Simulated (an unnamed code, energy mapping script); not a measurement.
# TiBr2 in the CdI2 structure: exchange couplings from total energies, part 2 of 3

Aim: the exchange couplings of TiBr2 in the CdI2 structure from the energies of a few collinear orders, and the ordering temperature that they give.

PBE with U = 0.6 eV on Ti d, ortho-atomic projectors; plane waves, U on orthogonalised atomic orbitals unless named otherwise, collinear spin, no spin–orbit coupling.

So far. Step 4 (Order 1: parallel, cell A of 6 atoms): The run ends ferromagnetic.

## Step 5: Order 2: compensated +−, cell A of 6 atoms

This order reverses 4 of the 6 neighbours at 3.85 Å, 0 of the 2 neighbours at 5.94 Å and 4 of the 6 neighbours at 6.68 Å, counted for an average magnetic atom.

Contents of input.yaml:

```yaml
crystal:
  lattice:
    - [-3.855126754, 0.0, 0.0]
    - [0.0, 0.0, -5.936630439]
    - [0.0, -6.677275408, 0.0]
  atoms:
    - { symbol: Ti, position: [0.5, 0.0, 0.5], spin: 1.0 }
    - { symbol: Ti, position: [0.0, 0.0, 0.0], spin: -1.0 }
    - { symbol: Br, position: [0.500000001, 0.746338035, 0.166666666] }
    - { symbol: Br, position: [0.0, 0.746338035, 0.666666666] }
    - { symbol: Br, position: [0.0, 0.253661965, 0.333333334] }
    - { symbol: Br, position: [0.499999999, 0.253661965, 0.833333334] }
magnetization:
  spin_polarized: true
kpoints:
  mp_grid: { grid: [7, 5, 4] }
hamiltonian:
  xc: pbe
  hubbard:
    sites:
      - { species: Ti, l: d, u_eff: 0.6 }
      - { site: 0, l: d, u_eff: 0.6, starting_ns: [{ spin: up, occupation_matrix: ti1_major }, { spin: down, occupation_matrix: ti1_minor }] }
      - { site: 1, l: d, u_eff: 0.6, starting_ns: [{ spin: up, occupation_matrix: ti1_minor }, { spin: down, occupation_matrix: ti1_major }] }
    projectors: ortho-atomic
    occupation_matrices:
      ti1_major:
        matrix:
          - [0.166, 0.0, 0.0, 0.0, 0.0]
          - [0.0, 0.526, 0.0, 0.0, -0.368]
          - [0.0, 0.0, 0.526, -0.368, 0.0]
          - [0.0, 0.0, -0.368, 0.587, 0.0]
          - [0.0, -0.368, 0.0, 0.0, 0.587]
      ti1_minor:
        matrix:
          - [0.044, 0.0, 0.0, 0.0, 0.0]
          - [0.0, 0.112, 0.0, 0.0, 0.055]
          - [0.0, 0.0, 0.112, 0.055, 0.0]
          - [0.0, 0.0, 0.055, 0.082, 0.0]
          - [0.0, 0.055, 0.0, 0.0, 0.082]
scf:
  occupations: { method: fermi_dirac, width: 0.05 }
output:
  eigenvalues: true
  write_density: true
  write_potential: true
  elf: true
  volumetric_format: npy
```

On the command line:

```console
$ dft run input.yaml --threads 4 --pin off --max-ram 8192MiB --backend cpu --events-out ev --progress --plain --runs-dir out
```

Numbers of over 12 decimals in the logs are rounded to 6 here.

What it wrote:

```text
[...]
Crystal: 6 atoms, lattice volume = 152.819 Å³
Basis set: ecut = 420 eV, 2989 PW (Γ)
Bands: 33, of which v1, the nominal top of the filled ones, is band 26 counted from 1 (25 counted from 0)
Symmetry: 4 space group operations
[...]
k-points: 44 of 140
[...]
Starting moments: Σ|m| = 2 μB on 2 of 6 sites
Starting magnetic order: antiferromagnet; a translation exchanges its spin sublattices: spin-degenerate at every k-point
[...]
the translation (0.5, 0, 0.5) carries every atom to within crystal.symmetry.tolerance of an atom of its element with the starting moment reversed, but both spin channels are solved: the dense FFT box has an odd point count along it
SCF iter   1: F=—  HF=-16147.247087 eV  |F-HF|=—  |Δ(HF+E_count)|=         —  Δρ=9.50e-2 (↑9.50e-2 ↓9.50e-2)  dr2=1.05e2  dr2_m=1.75e0  M=0.000 μB ∫|m|=4.398 μB  β_m=1.00  ethr=3.10e-3  ⟨swp⟩=8.2  Hψ=13934  notcnv=0
[...]
SCF iter  16: F=-16137.622587 eV  HF=-16137.622587 eV  |F-HF|=2.15e-9  |Δ(HF+E_count)|=   4.68e-8  Δρ=1.73e-6 (↑1.43e-6 ↓1.73e-6)  dr2=8.27e-9  dr2_m=1.54e-9  M=0.000 μB ∫|m|=3.842 μB  ethr=1.92e-10  ⟨swp⟩=2.0  Hψ=9138  notcnv=0
SCF 1 converged in 16 iterations: F = -16137.622587 eV  dr2 = 8.27e-9
[...]
SCF converged after 16 iterations
Magnetization: 0.0000 μB (26.0000 up, 26.0000 down)
Absolute magnetization: 3.8358 μB (∫|ρ↑−ρ↓|, with the PAW one-centre terms)
[...]
Per-site moments (μB) at R_I (Å): [(1.481399, 1.108522), (-1.481391, 1.108522), (0.00310212, 1.108522), (-0.00310379, 1.108522), (-0.00310379, 1.108522), (0.00310212, 1.108522)]
Free energy (F): -16137.622587 eV
[...]
Internal energy: -16137.622043 eV  (E = F + TS)
E sigma→0 (E₀):  -16137.622315 eV
Entropy (-TS):   -0.000543 eV (-0.091 meV/atom)
Fermi energy:    7.597006 eV
[...]
--- Specified on-site occupations, and those of the state reported ---
  electrons in the specified blocks: 5.6480 specified, 5.6518 found
[...]
--- Band table (eV; the first three rows and the last of 88) ---
  k-point 0 ↑: bands = [... 22 lower, 4.2648, 4.6057, 6.7155, 7.0796, 7.8807, 8.4859, 9.1410, 9.2668, ... 3 higher]
  k-point 1 ↑: bands = [... 22 lower, 4.0799, 4.4790, 6.7486, 7.1488, 7.9653, 8.4567, 9.1745, 9.2766, ... 3 higher]
  k-point 2 ↑: bands = [... 22 lower, 4.0456, 4.0909, 6.7742, 7.2120, 8.0425, 8.4168, 9.2258, 9.3611, ... 3 higher]
  k-point 43 ↓: bands = [... 22 lower, 3.5717, 3.7685, 6.9772, 7.1578, 8.1713, 8.9485, 9.2872, 9.3775, ... 3 higher]
Occupation matrices written to <dir>
```

Wall time 11 s (4 threads of Arm Neoverse V2, shared host); peak memory 0.74 GiB.

Spin moment in the sphere by atom:

```tsv
atom	spin moment in the sphere (μB)
Ti1	1.48
Ti2	-1.48
Br3	0.00
Br4	0.00
Br5	0.00
Br6	0.00
```

The run ends antiferromagnetic, 50.18 meV a magnetic atom below the parallel order of its cell.

Spin density in the bc plane at fractional x = 0.000, with atoms of Ti and Br within 0.2 Å of it.

Ten even steps from '_' (-1.2 e/Å³) to '@' (0.0 e/Å³), each cell a mean:
```
..++@@@@@@@@@@@@@@@@@@@@@@@@%%==
++**%%@@@@@@@@@@@@@@@@@@@@@@@@@@
%%%%@@@@@@@@@@@@@@@@@@@@@@@@@@@@
@@@@@@@@@@@@@@@@@@@@@@@@@@@@@@@@
@@@@@@@@@@@@@@@@@@@@@@@@@@@@@@@@
@@@@@@@@@@@@@@@@@@@@@@@@@@@@@@@@
@@@@@@@@@@@@@@@@@@@@@@@@@@@@@@@@
@@@@@@@@@@@@@@@@@@@@@@@@@@@@@@@@
@@@@@@@@@@@@@@@@@@@@@@@@@@@@@@@@
@@@@@@@@@@@@@@@@@@@@@@@@@@@@@@@@
@@@@@@@@@@@@@@@@@@@@@@@@@@@@@@@@
@@@@@@@@@@@@@@@@@@@@@@@@@@@@@@@@
@@@@@@@@@@@@@@@@@@@@@@@@@@@@@@@@
@@@@@@@@@@@@@@@@@@@@@@@@@@@@@@@@
%%@@@@@@@@@@@@@@@@@@@@@@@@@@%%##
++%%@@@@@@@@@@@@@@@@@@@@@@@@##--
__**@@@@@@@@@@@@@@@@@@@@@@@@@@::
```
Columns run along b (5.9 Å), rows up along c (6.7 Å). Atoms in or near the plane, at fractional coordinates: Ti at (0.00, 0.00), Br at (0.75, 0.67), Br at (0.25, 0.33).

ELF in the bc plane at fractional x = 0.000, with atoms of Ti and Br within 0.2 Å of it. It is the smooth field of the valence electrons, not physical close to the nuclei.

Ten even steps from '0' (0.00) to '9' (0.89), each cell a mean:
```
3620000000000054
7720000001343113
2311000015899730
1110000038999984
2000000069932697
3000000179700397
2000000059943797
1134542027999984
1478987202677641
3798799710122211
5882049930000001
5871049940000001
3897689820000001
1389998500000111
3125764100000135
6411110000000058
0530000000000053
```
Columns run along b (5.9 Å), rows up along c (6.7 Å). Atoms in or near the plane, at fractional coordinates: Ti at (0.00, 0.00), Br at (0.75, 0.67), Br at (0.25, 0.33).

## Step 6: Parallel start in cell B (6 atoms)

A new cell needs its own zero of energy.

This run holds the same structure in another cell (b 5.937 → 3.855 Å, c 6.677 → 11.873 Å, γ 90.0 → 120.0°).

Contents of input.yaml:

```yaml
crystal:
  lattice:
    - [3.855126754, 0.0, 0.0]
    - [-1.927563377, 3.338637704, 0.0]
    - [0.0, 0.0, 11.873260878]
  atoms:
    - { symbol: Ti, position: [0.0, 0.0, 0.0], spin: 1.0 }
    - { symbol: Ti, position: [0.0, 0.0, 0.5], spin: 1.0 }
    - { symbol: Br, position: [0.333333333, 0.666666667, 0.126830982] }
    - { symbol: Br, position: [0.333333333, 0.666666667, 0.626830982] }
    - { symbol: Br, position: [0.666666667, 0.333333333, 0.373169018] }
    - { symbol: Br, position: [0.666666667, 0.333333333, 0.873169018] }
magnetization:
  spin_polarized: true
kpoints:
  mp_grid: { grid: [8, 8, 3] }
hamiltonian:
  xc: pbe
  hubbard:
    sites:
      - { species: Ti, l: d, u_eff: 0.6 }
      - { site: 0, l: d, u_eff: 0.6, starting_ns: [{ spin: up, occupation_matrix: ti1_major }, { spin: down, occupation_matrix: ti1_minor }] }
      - { site: 1, l: d, u_eff: 0.6, starting_ns: [{ spin: up, occupation_matrix: ti1_major }, { spin: down, occupation_matrix: ti1_minor }] }
    projectors: ortho-atomic
    occupation_matrices:
      ti1_major:
        matrix:
          - [0.166, 0.0, 0.0, 0.0, 0.0]
          - [0.0, 0.526, 0.0, 0.0, -0.368]
          - [0.0, 0.0, 0.526, -0.368, 0.0]
          - [0.0, 0.0, -0.368, 0.587, 0.0]
          - [0.0, -0.368, 0.0, 0.0, 0.587]
      ti1_minor:
        matrix:
          - [0.044, 0.0, 0.0, 0.0, 0.0]
          - [0.0, 0.112, 0.0, 0.0, 0.055]
          - [0.0, 0.0, 0.112, 0.055, 0.0]
          - [0.0, 0.0, 0.055, 0.082, 0.0]
          - [0.0, 0.055, 0.0, 0.0, 0.082]
scf:
  occupations: { method: fermi_dirac, width: 0.05 }
output:
  eigenvalues: true
```

What it wrote:

```text
[...]
Crystal: 6 atoms, lattice volume = 152.819 Å³
Basis set: ecut = 420 eV, 3015 PW (Γ)
Bands: 33, of which v1, the nominal top of the filled ones, is band 26 counted from 1 (25 counted from 0)
Symmetry: 24 space group operations
[...]
k-points: 25 of 192
[...]
Starting moments: Σ|m| = 2 μB on 2 of 6 sites
[...]
k-point 0 ↑: bands = [... 22 lower, 4.2450, 4.6119, 6.7453, 6.7453, 6.7678, 6.7678, 7.8506, 7.8557, ... 3 higher]
  k-point 1 ↑: bands = [... 22 lower, 4.2010, 4.2376, 6.7510, 6.7510, 6.7622, 6.7622, 7.8545, 7.8586, ... 3 higher]
  k-point 2 ↑: bands = [... 22 lower, 4.0531, 4.4792, 6.7703, 6.7878, 6.9290, 6.9413, 7.9363, 8.0205, ... 3 higher]
  k-point 24 ↓: bands = [... 22 lower, 3.3652, 3.4912, 8.9164, 8.9596, 9.7408, 9.7618, 9.8957, 9.9714, ... 3 higher]
Occupation matrices written to <dir>
[key lines of the parts left out:]
SCF converged after 16 iterations
Magnetization: 4.0000 μB (28.0000 up, 24.0000 down)
Free energy (F): -16137.524721 eV
Fermi energy:    7.778370 eV
```

Elapsed: 6.1 s, on 4 threads; peak memory 0.62 GiB; 23 s of CPU time.

The run ends ferromagnetic. For each magnetic atom its energy differs from the parallel run of the first cell by 0.03 meV, an error that one common reference would have brought in.

## Step 7: Run 4 (compensated +−; cell B, 6 atoms)

This order reverses 0 of the 6 neighbours at 3.85 Å, 2 of the 2 neighbours at 5.94 Å and 0 of the 6 neighbours at 6.68 Å, counted for an average magnetic atom.

Changes to input.yaml since step 6:

```diff
@@ -7,3 +7,3 @@
     - { symbol: Ti, position: [0.0, 0.0, 0.0], spin: 1.0 }
-    - { symbol: Ti, position: [0.0, 0.0, 0.5], spin: 1.0 }
+    - { symbol: Ti, position: [0.0, 0.0, 0.5], spin: -1.0 }
     - { symbol: Br, position: [0.333333333, 0.666666667, 0.126830982] }
@@ -22,3 +22,3 @@
       - { site: 0, l: d, u_eff: 0.6, starting_ns: [{ spin: up, occupation_matrix: ti1_major }, { spin: down, occupation_matrix: ti1_minor }] }
-      - { site: 1, l: d, u_eff: 0.6, starting_ns: [{ spin: up, occupation_matrix: ti1_major }, { spin: down, occupation_matrix: ti1_minor }] }
+      - { site: 1, l: d, u_eff: 0.6, starting_ns: [{ spin: up, occupation_matrix: ti1_minor }, { spin: down, occupation_matrix: ti1_major }] }
     projectors: ortho-atomic
```

What it wrote:

```text
[...]
Crystal: 6 atoms, lattice volume = 152.819 Å³
Basis set: ecut = 420 eV, 3015 PW (Γ)
Bands: 33, of which v1, the nominal top of the filled ones, is band 26 counted from 1 (25 counted from 0)
Symmetry: 12 space group operations
[...]
k-points: 25 of 192
[...]
Starting moments: Σ|m| = 2 μB on 2 of 6 sites
[...]
k-point 0 ↑: bands = [... 22 lower, 4.2560, 4.6076, 6.7561, 6.7561, 7.8557, 8.8351, 9.2703, 9.2703, ... 3 higher]
  k-point 1 ↑: bands = [... 22 lower, 4.2123, 4.2455, 6.7562, 6.7562, 7.8585, 8.8355, 9.2852, 9.2852, ... 3 higher]
  k-point 2 ↑: bands = [... 22 lower, 4.0938, 4.4817, 6.7789, 6.9348, 7.9809, 8.8874, 9.1343, 9.2959, ... 3 higher]
  k-point 24 ↓: bands = [... 22 lower, 3.3158, 3.4428, 7.2729, 7.5232, 8.0146, 8.9261, 9.2555, 9.4873, ... 3 higher]
Occupation matrices written to <dir>
[key lines of the parts left out:]
SCF converged after 16 iterations
Magnetization: 0.0000 μB (26.0000 up, 26.0000 down)
Free energy (F): -16137.523571 eV
Fermi energy:    7.781045 eV
```

It took 3.5 s on 4 threads; peak memory 0.62 GiB.

The run ends antiferromagnetic, 0.49 meV a magnetic atom above the parallel order of its cell (energies taken at zero occupation width, not the printed F).

## Step 8: Order 5: parallel, cell C of 6 atoms

The parallel order again, as the reference for this cell.

This run holds the same structure in another cell (b 3.855 → 6.677 Å, c 11.873 → 7.079 Å, α 90.0 → 118.1°, β 90.0 → 105.8°, γ 120.0 → 90.0°).

Contents of input.yaml:

```yaml
crystal:
  lattice:
    - [-3.855126754, 0.0, 0.0]
    - [0.0, 6.677275408, 0.0]
    - [1.927563377, -3.338637704, -5.936630439]
  atoms:
    - { symbol: Ti, position: [0.0, 0.0, 0.0], spin: 1.0 }
    - { symbol: Ti, position: [0.5, 0.5, 0.0], spin: 1.0 }
    - { symbol: Br, position: [0.873169018, 0.206502351, 0.746338035] }
    - { symbol: Br, position: [0.373169018, 0.706502351, 0.746338035] }
    - { symbol: Br, position: [0.126830982, 0.793497649, 0.253661965] }
    - { symbol: Br, position: [0.626830982, 0.293497649, 0.253661965] }
magnetization:
  spin_polarized: true
kpoints:
  mp_grid: { grid: [8, 5, 8] }
hamiltonian:
  xc: pbe
  hubbard:
    sites:
      - { species: Ti, l: d, u_eff: 0.6 }
      - { site: 0, l: d, u_eff: 0.6, starting_ns: [{ spin: up, occupation_matrix: ti1_major }, { spin: down, occupation_matrix: ti1_minor }] }
      - { site: 1, l: d, u_eff: 0.6, starting_ns: [{ spin: up, occupation_matrix: ti1_major }, { spin: down, occupation_matrix: ti1_minor }] }
    projectors: ortho-atomic
    occupation_matrices:
      ti1_major:
        matrix:
          - [0.166, 0.0, 0.0, 0.0, 0.0]
          - [0.0, 0.526, 0.0, 0.0, -0.368]
          - [0.0, 0.0, 0.526, -0.368, 0.0]
          - [0.0, 0.0, -0.368, 0.587, 0.0]
          - [0.0, -0.368, 0.0, 0.0, 0.587]
      ti1_minor:
        matrix:
          - [0.044, 0.0, 0.0, 0.0, 0.0]
          - [0.0, 0.112, 0.0, 0.0, 0.055]
          - [0.0, 0.0, 0.112, 0.055, 0.0]
          - [0.0, 0.0, 0.055, 0.082, 0.0]
          - [0.0, 0.055, 0.0, 0.0, 0.082]
scf:
  occupations: { method: fermi_dirac, width: 0.05 }
output:
  eigenvalues: true
```

What it wrote:

```text
[...]
Crystal: 6 atoms, lattice volume = 152.819 Å³
Basis set: ecut = 420 eV, 2983 PW (Γ)
Bands: 33, of which v1, the nominal top of the filled ones, is band 26 counted from 1 (25 counted from 0)
Symmetry: 8 space group operations
[...]
k-points: 93 of 320
[...]
Starting moments: Σ|m| = 2 μB on 2 of 6 sites
[...]
k-point 0 ↑: bands = [... 22 lower, 4.2450, 4.6119, 6.5834, 6.7676, 6.7679, 7.6216, 7.8557, 8.2511, ... 3 higher]
  k-point 1 ↑: bands = [... 22 lower, 4.2194, 4.3919, 6.5801, 6.7644, 6.7646, 7.6227, 7.8581, 8.2488, ... 3 higher]
  k-point 2 ↑: bands = [... 22 lower, 4.1555, 4.1555, 6.5726, 6.7565, 6.7567, 7.6254, 7.8574, 8.2437, ... 3 higher]
  k-point 92 ↓: bands = [... 22 lower, 3.4354, 3.6627, 8.3545, 8.4217, 9.8454, 9.8476, 9.9043, 9.9894, ... 3 higher]
Occupation matrices written to <dir>
[key lines of the parts left out:]
SCF converged after 18 iterations
Magnetization: 4.0000 μB (28.0000 up, 24.0000 down)
Free energy (F): -16137.524754 eV
Fermi energy:    7.778447 eV
```

Wall time 23 s (4 threads); peak memory 1.1 GiB.

The run ends ferromagnetic. For each magnetic atom its energy differs from the parallel run of the first cell by 0.01 meV, an error that one common reference would have brought in.

## Step 9: Order 6: compensated +−, cell C of 6 atoms

This order reverses 4 of the 6 neighbours at 3.85 Å, 2 of the 2 neighbours at 5.94 Å and 4 of the 6 neighbours at 6.68 Å, counted for an average magnetic atom.

Changes to input.yaml since step 8:

```diff
@@ -7,3 +7,3 @@
     - { symbol: Ti, position: [0.0, 0.0, 0.0], spin: 1.0 }
-    - { symbol: Ti, position: [0.5, 0.5, 0.0], spin: 1.0 }
+    - { symbol: Ti, position: [0.5, 0.5, 0.0], spin: -1.0 }
     - { symbol: Br, position: [0.873169018, 0.206502351, 0.746338035] }
@@ -22,3 +22,3 @@
       - { site: 0, l: d, u_eff: 0.6, starting_ns: [{ spin: up, occupation_matrix: ti1_major }, { spin: down, occupation_matrix: ti1_minor }] }
-      - { site: 1, l: d, u_eff: 0.6, starting_ns: [{ spin: up, occupation_matrix: ti1_major }, { spin: down, occupation_matrix: ti1_minor }] }
+      - { site: 1, l: d, u_eff: 0.6, starting_ns: [{ spin: up, occupation_matrix: ti1_minor }, { spin: down, occupation_matrix: ti1_major }] }
     projectors: ortho-atomic
```

What it wrote:

```text
[...]
Crystal: 6 atoms, lattice volume = 152.819 Å³
Basis set: ecut = 420 eV, 2983 PW (Γ)
Bands: 33, of which v1, the nominal top of the filled ones, is band 26 counted from 1 (25 counted from 0)
Symmetry: 4 space group operations
[...]
k-points: 93 of 320
[...]
Starting moments: Σ|m| = 2 μB on 2 of 6 sites
[...]
k-point 0 ↑: bands = [... 22 lower, 4.2647, 4.6057, 6.7252, 7.0725, 7.9113, 8.5254, 9.0674, 9.2983, ... 3 higher]
  k-point 1 ↑: bands = [... 22 lower, 4.2387, 4.3929, 6.7220, 7.0713, 7.9100, 8.5152, 9.0953, 9.3167, ... 3 higher]
  k-point 2 ↑: bands = [... 22 lower, 4.1573, 4.1755, 6.7148, 7.0683, 7.9020, 8.4921, 9.1627, 9.3477, ... 3 higher]
  k-point 92 ↓: bands = [... 22 lower, 3.3810, 3.6221, 6.8296, 7.0506, 8.1539, 8.9677, 9.3654, 9.4509, ... 3 higher]
Occupation matrices written to <dir>
[key lines of the parts left out:]
SCF converged after 17 iterations
Magnetization: 0.0000 μB (26.0000 up, 26.0000 down)
Free energy (F): -16137.622574 eV
Fermi energy:    7.598967 eV
```

Elapsed: 24 s, on 4 threads; peak memory 1.1 GiB.

The run ends antiferromagnetic, 50.19 meV a magnetic atom below the parallel order of its cell.

## Step 10: Order 7: parallel, cell D of 9 atoms

A new cell needs its own zero of energy.

Contents of input.yaml:

```yaml
crystal:
  lattice:
    - [-3.855126754, 0.0, 0.0]
    - [0.0, 0.0, -5.936630439]
    - [1.927563377, -10.015913112, 0.0]
  atoms:
    - { symbol: Ti, position: [0.333333333, 0.0, 0.666666667], spin: 1.0 }
    - { symbol: Ti, position: [0.666666667, 0.0, 0.333333333], spin: 1.0 }
    - { symbol: Ti, position: [0.0, 0.0, 0.0], spin: 1.0 }
    - { symbol: Br, position: [0.222222223, 0.746338035, 0.444444444] }
    - { symbol: Br, position: [0.555555556, 0.746338035, 0.111111111] }
    - { symbol: Br, position: [0.888888889, 0.746338035, 0.777777778] }
    - { symbol: Br, position: [0.777777777, 0.253661965, 0.555555556] }
    - { symbol: Br, position: [0.111111111, 0.253661965, 0.222222222] }
    - { symbol: Br, position: [0.444444444, 0.253661965, 0.888888889] }
magnetization:
  spin_polarized: true
kpoints:
  mp_grid: { grid: [7, 5, 7] }
hamiltonian:
  xc: pbe
  hubbard:
    sites:
      - { species: Ti, l: d, u_eff: 0.6 }
      - { site: 0, l: d, u_eff: 0.6, starting_ns: [{ spin: up, occupation_matrix: ti1_major }, { spin: down, occupation_matrix: ti1_minor }] }
      - { site: 1, l: d, u_eff: 0.6, starting_ns: [{ spin: up, occupation_matrix: ti1_major }, { spin: down, occupation_matrix: ti1_minor }] }
      - { site: 2, l: d, u_eff: 0.6, starting_ns: [{ spin: up, occupation_matrix: ti1_major }, { spin: down, occupation_matrix: ti1_minor }] }
    projectors: ortho-atomic
    occupation_matrices:
      ti1_major:
        matrix:
          - [0.166, 0.0, 0.0, 0.0, 0.0]
          - [0.0, 0.526, 0.0, 0.0, -0.368]
          - [0.0, 0.0, 0.526, -0.368, 0.0]
          - [0.0, 0.0, -0.368, 0.587, 0.0]
          - [0.0, -0.368, 0.0, 0.0, 0.587]
      ti1_minor:
        matrix:
          - [0.044, 0.0, 0.0, 0.0, 0.0]
          - [0.0, 0.112, 0.0, 0.0, 0.055]
          - [0.0, 0.0, 0.112, 0.055, 0.0]
          - [0.0, 0.0, 0.055, 0.082, 0.0]
          - [0.0, 0.055, 0.0, 0.0, 0.082]
scf:
  occupations: { method: fermi_dirac, width: 0.05 }
output:
  eigenvalues: true
```

What it wrote:

```text
[...]
Crystal: 9 atoms, lattice volume = 229.229 Å³
Basis set: ecut = 420 eV, 4497 PW (Γ)
Bands: 50, of which v1, the nominal top of the filled ones, is band 39 counted from 1 (38 counted from 0)
Symmetry: 12 space group operations
[...]
k-points: 72 of 245
[...]
Starting moments: Σ|m| = 3 μB on 3 of 9 sites
[...]
k-point 0 ↑: bands = [... 35 lower, 4.6119, 6.6470, 6.6470, 6.7678, 6.7679, 7.4554, 7.4554, 7.8549, ... 7 higher]
  k-point 1 ↑: bands = [... 35 lower, 4.5941, 6.6081, 6.6903, 6.7759, 6.7962, 7.3540, 7.5371, 7.8701, ... 7 higher]
  k-point 2 ↑: bands = [... 35 lower, 4.5374, 6.5789, 6.7318, 6.7872, 6.8744, 7.2372, 7.5947, 7.9072, ... 7 higher]
  k-point 71 ↓: bands = [... 35 lower, 3.6831, 8.5379, 8.6680, 8.9342, 9.4213, 9.8160, 9.8373, 9.8545, ... 7 higher]
Occupation matrices written to <dir>
[key lines of the parts left out:]
SCF converged after 15 iterations
Magnetization: 6.0000 μB (42.0000 up, 36.0000 down)
Free energy (F): -24206.287338 eV
Fermi energy:    7.778058 eV
```

Elapsed: 35 s, on 4 threads; peak memory 1.6 GiB; 2.2 min of CPU time.

The run ends ferromagnetic. For each magnetic atom its energy differs from the parallel run of the first cell by -0.05 meV, an error that one common reference would have brought in.

(Continued in part 3 of 3.)

[Logs and program files are shortened in this print: banners, set-up blocks, solver, clock and traceback lines can be left out without a mark of their own.]

[Logs are printed without paths, hosts, clocks, repeated set-up lines and the standing remarks that a program may print on its own settings, such as how far it seeks lower states.]

[Hosts, paths, dates, database ids (printed as entryN), source tags and the programs' standing remarks are cut or masked in the printed files.]

[Where a cell is said to come from a database of computed structures, the database is the Materials Project.]
